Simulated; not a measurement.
Computed results, one entry a study.

```
Slab bands of 3 layers of Li on Cu(111)
1.0
     2.55266    0.00000    0.00000
     1.27633    2.21066    0.00000
     0.00000    0.00000   38.84234
Cu Li
8 3
Direct
  0.66667 0.66667 0.23139
  0.00000 0.00000 0.28511
  0.33333 0.33333 0.33902
  0.66667 0.66667 0.39268
  0.00000 0.00000 0.44634
  0.33333 0.33333 0.50000
  0.66667 0.66667 0.55405
  0.00000 0.00000 0.60862
  0.33333 0.33333 0.66397
  0.66667 0.66667 0.72949
  0.00000 0.00000 0.79341
# method: plane-wave DFT, PBE, built-in PAW (and 2 further levels or steps)
# program: unnamed code
# settings of one run: cutoff 420 eV, 18×18×1 k-mesh, Fermi-Dirac occupations, smearing width 0.05 eV, surface 3 layers of Li on Cu(111)
# cost: 5 runs, 26 min in all on 8 threads of Arm Neoverse N1, shared host (the runs of this entry)
# notes: The program’s warnings: xc potential rough in thin density. The in-plane lattice is held at a typed value, so part of the relaxation answers the strain against the functional’s own lattice constant. Image-potential states are missing at this level, since the potential falls off too fast in the vacuum.
# work function, upper face: 4.14 eV
# work function, lower face: 4.78 eV
# largest split over 2k that stays linear in k: 0.183 eV Å
# level with weight on the outer layers nearest the Fermi level at the zone centre: -0.588 eV
# level with weight on the outer layers nearest the Fermi level at K: -2.12 eV
# level with weight on the outer layers nearest the Fermi level at M: -1.33 eV
```

[Logs are printed without paths, hosts, clocks, repeated set-up lines and the standing remarks that a program may print on its own settings, such as how far it seeks lower states.]

[Hosts, paths, dates, database ids (printed as entryN), source tags and the programs' standing remarks are cut or masked in the printed files.]

[Maps of the electrostatic potential energy from the program leave out the sawtooth potential of an applied field or a dipole correction, so their vacuum need not be flat; planar profiles and work functions include it.]
